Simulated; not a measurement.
**Ionisation potential and electron affinity of Si5H4C5 (hydrogen-terminated (110) film, 5 layers)**

Aim: where the band edges of Si5H4C5 (hydrogen-terminated (110) film, 5 layers) lie below the vacuum, level by level.

Method: density functionals and G0W0, plane waves, PAW, Coulomb interaction cut off across the vacuum.

Report form: the programs' logs are mostly left out.

### Step 1. Set-up

The cell holds 14 atoms: 5 Si, 5 C and 4 H. Cell: a = 3.083 Å, b = 4.360 Å, c = 40.300 Å, α = 90.0°, β = 90.0°, γ = 90.0°. It derives from SiC. Vacuum lies along c.

As a file:

```cif
data_structure
_symmetry_space_group_name_H-M 'P 1'
_symmetry_Int_Tables_number 1
_cell_length_a 3.0830
_cell_length_b 4.3600
_cell_length_c 40.3000
_cell_angle_alpha 90.000
_cell_angle_beta 90.000
_cell_angle_gamma 90.000
_cell_volume 541.71
loop_
_atom_site_label
_atom_site_type_symbol
_atom_site_fract_x
_atom_site_fract_y
_atom_site_fract_z
_atom_site_occupancy
Si1 Si 0.00000 0.00370 0.42464 1
C2 C 0.00000 0.74982 0.46211 1
Si3 Si 0.50000 0.50217 0.46215 1
C4 C 0.50000 0.24391 0.42508 1
Si5 Si 0.00000 0.00177 0.50000 1
C6 C 0.00000 0.74982 0.53789 1
Si7 Si 0.50000 0.50217 0.53785 1
C8 C 0.50000 0.25050 0.50000 1
Si9 Si 0.00000 0.00370 0.57536 1
C10 C 0.50000 0.24391 0.57492 1
H11 H 0.00000 0.80819 0.39379 1
H12 H 0.50000 0.38810 0.40243 1
H13 H 0.00000 0.80819 0.60621 1
H14 H 0.50000 0.38810 0.59757 1
```

The structure was relaxed with LDA (ions only). The runs that relaxed it are not among those shown. The Coulomb interaction is cut off across the vacuum.

### Step 2. LDA, 6×4×1 mesh

The cheap functional maps the bands first; the places of the edges decide which points the dearer methods must see.

This step: DFT, LDA, plane waves, PAW; PAW set soft_1.

input.yaml reads:

```yaml
crystal:
  lattice:
    - [3.082985566, 0.0, 0.0]
    - [0.0, 4.36, 0.0]
    - [0.0, 0.0, 40.3]
  atoms:
    - { symbol: Si, position: [1.0, 0.0036995783, 0.4246430221] }
    - { symbol: C, position: [1.0, 0.7498185438, 0.4621094715] }
    - { symbol: Si, position: [0.5, 0.5021716496, 0.4621514782] }
    - { symbol: C, position: [0.5, 0.2439109964, 0.4250771362] }
    - { symbol: Si, position: [0.0, 0.0017700295, 0.5] }
    - { symbol: C, position: [1.0, 0.7498185438, 0.5378905285] }
    - { symbol: Si, position: [0.5, 0.5021716496, 0.5378485218] }
    - { symbol: C, position: [0.5, 0.2505035906, 0.5] }
    - { symbol: Si, position: [1.0, 0.0036995783, 0.5753569779] }
    - { symbol: C, position: [0.5, 0.2439109964, 0.5749228638] }
    - { symbol: H, position: [1.0, 0.8081939934, 0.3937910554] }
    - { symbol: H, position: [0.5, 0.3881005136, 0.4024334518] }
    - { symbol: H, position: [1.0, 0.8081939934, 0.6062089446] }
    - { symbol: H, position: [0.5, 0.3881005136, 0.5975665482] }
  periodic: [true, true, false]
kpoints:
  mp_grid: { grid: [6, 4, 1] }
  band_path:
    path: [[0, 0, 0], [0.5, 0, 0], [0.5, 0.5, 0], [0, 0.5, 0], [0, 0, 0]]
    npoints: 10
hamiltonian:
  xc: lda
  pseudopotentials: { kind: paw, paw: { folder: soft_1 }, xc_functional: pbe }
scf:
  occupations: { method: fermi_dirac, width: 0.02 }
  n_extra_bands: 8
output:
  eigenvalues: true
  write_density: true
  write_potential: true
  elf: true
  volumetric_format: npy
```

The run is started by

```console
$ dft run input.yaml --threads 3 --pin off --max-ram 92160MiB --backend cuda --events-out ev --progress --plain --runs-dir out --devices 1 --max-vram 13GiB
```

Elapsed: 12 s, on 1 × NVIDIA H100 80GB HBM3 (shared by 6 runs) with 3 threads of AMD EPYC 7R13 (Zen 3), shared host; peak memory 1.1 GiB.

This step gave:

- filled bands: 22
- gap: 2.016 eV
- valence top at: Γ
- conduction bottom at: X
- least direct gap: 2.153 eV
- cell height: 40.3 Å
- thickness between outer atoms: 8.560 Å
- ionisation potential (top face): 5.339 eV
- electron affinity (top face): 3.323 eV

The gap is indirect, with the least direct gap 0.14 eV higher.

The planar mean of the electrostatic potential energy oscillates, so the rows of the table below give means over windows of 1.49 Å about each position, cut where the curve ends. Its maxima inside the range that stand out by 2 % of the span (Å: eV): -2.2: -8.58, -0.7: -8.31, 0.7: -8.31, 2.2: -8.58. Its minima: -3.0: -14.2, -1.5: -14.5, 0.0: -14.5, 1.5: -14.5, 3.0: -14.2.

The planar mean of the electrostatic potential energy by height above the sheet's middle; means over each step:

| height above the sheet's middle (Å) | planar mean of the electrostatic potential energy (eV) |
| --- | --- |
| -7.47 | -5.2e-4 |
| -5.98 | -0.0463 |
| -4.49 | -2.69 |
| -3.00 | -11.5 |
| -1.51 | -11.9 |
| -0.02 | -11.9 |
| 1.47 | -11.9 |
| 2.96 | -11.5 |
| 4.45 | -2.87 |
| 5.94 | -0.0529 |
| 7.43 | -5.9e-4 |

### Step 3. HSE06, 6×4×1 mesh

HSE06 mixes in a quarter of exact exchange at short range. Exchange couples all pairs of k points, which makes a full band path dear, so levels are read on the mesh and at chosen points.

This step: DFT, HSE06, plane waves, PAW; PAW set soft_1.

input.yaml, as its differences from that of step 2:

```diff
@@ -24,9 +24,9 @@
   band_path:
-    path: [[0, 0, 0], [0.5, 0, 0], [0.5, 0.5, 0], [0, 0.5, 0], [0, 0, 0]]
-    npoints: 10
+    path: [[0.0, 0.0, 0.0], [0.5, 0.0, 0.0], [0.5, 0.5, 0.0], [0.0, 0.5, 0.0]]
+    npoints: 1
 hamiltonian:
-  xc: lda
-  pseudopotentials: { kind: paw, paw: { folder: soft_1 }, xc_functional: pbe }
+  xc: hse06
+  pseudopotentials: { kind: paw, paw: { folder: soft_1 } }
 scf:
-  occupations: { method: fermi_dirac, width: 0.02 }
+  occupations: { method: fixed }
   n_extra_bands: 8
@@ -34,5 +34 @@
   eigenvalues: true
-  write_density: true
-  write_potential: true
-  elf: true
-  volumetric_format: npy
```

Elapsed: 53 s, on 1 × NVIDIA H100 80GB HBM3 (shared by 6 runs) with 3 threads; peak memory 1.9 GiB.

Numbers from this step:

* gap: 3.034 eV
* valence top at: Γ
* conduction bottom at: X
* least direct gap: 3.154 eV
* cell height: 40.3 Å
* thickness between outer atoms: 8.560 Å
* ionisation potential (top face): 5.785 eV
* electron affinity (top face): 2.751 eV
* exact-exchange fraction: 0.25

The gap stands +1.02 eV against LDA.

### Step 4. G0W0@LDA, 344 bands, 6×4×1 mesh

Now the one-shot GW correction: screening in the RPA, then the self-energy of the levels asked for. This step takes PAW set soft_1 files.

This step: G0W0 on LDA, plane waves, PAW; PAW set soft_1.

input.yaml, as its differences from that of step 3:

```diff
@@ -23,12 +23,12 @@
   mp_grid: { grid: [6, 4, 1] }
-  band_path:
-    path: [[0.0, 0.0, 0.0], [0.5, 0.0, 0.0], [0.5, 0.5, 0.0], [0.0, 0.5, 0.0]]
-    npoints: 1
 hamiltonian:
-  xc: hse06
-  pseudopotentials: { kind: paw, paw: { folder: soft_1 } }
+  xc: lda
+  pseudopotentials: { kind: paw, paw: { folder: soft_1 }, xc_functional: pbe }
 scf:
   occupations: { method: fixed }
-  n_extra_bands: 8
-output:
-  eigenvalues: true
+gw:
+  n_empty_bands: 322
+  ecut_chi: 41
+  qp_bands: [v4, c4]
+  qp_kpoints: band_edges
+  screening: { model: contour_deformation }
```

The job ended after 56 s (1 × NVIDIA H100 80GB HBM3 (shared by 6 runs) with 3 threads; peak memory 2.1 GiB; 88 s of CPU time).

Numbers from this step:

| Property | Result |
| --- | --- |
| bands summed | 344 |
| plane waves in the screening matrix | 333 |
| G0W0 gap on the mesh | 3.084 eV |
| k of the valence top | 0, 0, 0 |
| k of the conduction bottom | -0.5, 0, 0 |
| starting gap on the mesh | 2.016 eV |
| least direct G0W0 gap on the computed points | 3.220 eV |

The gap on the mesh goes from 2.02 eV to 3.08 eV, a correction of +1.07 eV. Between the two edge states, bare exchange in place of the xc potential would open the gap by 6.99 eV, and correlation takes back 5.93 eV.

### Step 5. G0W0@LDA, 820 bands, 6×4×1 mesh

Another rung: the empty bands reach about as high as the screening cutoff, so the two stay in balance.

input.yaml, as its differences from that of step 4:

```diff
@@ -28,5 +28,6 @@
   occupations: { method: fixed }
+  convergence: { dr2_threshold: 1.0e-10 }
 gw:
-  n_empty_bands: 322
-  ecut_chi: 41
+  n_empty_bands: 798
+  ecut_chi: 75.0
   qp_bands: [v4, c4]
```

Wall time 2.1 min (1 × NVIDIA H100 80GB HBM3 (shared by 6 runs) with 3 threads); peak memory 4 GiB.

Numbers from this step:

| Quantity | Value |
| --- | --- |
| bands summed | 820 |
| plane waves in the screening matrix | 803 |
| G0W0 gap on the mesh | 3.327 eV |
| k of the valence top | 0, 0, 0 |
| k of the conduction bottom | -0.5, 0, 0 |
| starting gap on the mesh | 2.016 eV |
| least direct G0W0 gap on the computed points | 3.452 eV |

Against the run with 6×4×1 mesh, 322 empty bands, screening to 41 eV, PAW set soft_1 files, the gap moves by +0.24 eV.

### Step 6. Edges on one scale

Energies in eV below the vacuum level of the top face. Times are wall times on 1 × NVIDIA H100 80GB HBM3 (shared by 6 runs) with 3 threads of AMD EPYC 7R13 (Zen 3), shared host, good to a factor of about two.

| level | mesh | ionisation potential | electron affinity | difference | time |
| --- | --- | --- | --- | --- | --- |
| LDA | 6×4×1 | 5.34 | 3.32 | 2.02 | 12 s |
| HSE06 | 6×4×1 | 5.78 | 2.75 | 3.03 | 53 s |
| G0W0@LDA, 344 bands | 6×4×1 | 5.29 | 2.20 | 3.08 | 56 s |
| G0W0@LDA, 820 bands | 6×4×1 | 5.72 | 2.39 | 3.33 | 2.1 min |

### Step 7. Results

```
LDA                                           : IP 5.34 eV, EA 3.32 eV
HSE06                                         : IP 5.78 eV, EA 2.75 eV
G0W0@LDA, 820 bands (short of the band limit) : IP 5.72 eV, EA 2.39 eV
estimated G0W0 limit                          : IP 6.03 eV, EA 2.53 eV
known limits                                  : not at the basis limit; coarse mesh for a sheet
```

What this shows: From 344 to 820 bands the ionisation potential grows by +0.43 eV while the gap changes by +0.24 eV. A line in one over the bands estimates limits of 6.03 eV and 2.53 eV. Against LDA, G0W0 at that limit moves the valence edge by −0.69 eV and the conduction edge by +0.79 eV. Absolute G0W0 levels, the valence edge above all, usually converge more slowly with bands than the gap, and all values hold for this one mesh. In a film the band edges may be surface states, so its gap need not approach the bulk's. At these cutoffs the gaps of films stand short of the band limit, often by tenths of an eV, while the trend with thickness is less touched. The mesh in the plane is coarse for a sheet; gap and any exciton binding can still move on denser ones.

[Paths, hosts, dates, memory and timing lines, banners, echoed tables and standing remarks are left out of the program output.]

[Logs are printed without paths, hosts, clocks, repeated set-up lines and the standing remarks that a program may print on its own settings, such as how far it seeks lower states.]

[Runs of the session that timed out or met a known fault of the program may be left out.]

[Cells called generated may have been cut or substituted from an entry of the Crystallography Open Database or the Materials Project.]

[Hosts, paths, dates, database ids (printed as entryN), source tags and the programs' standing remarks are cut or masked in the printed files.]
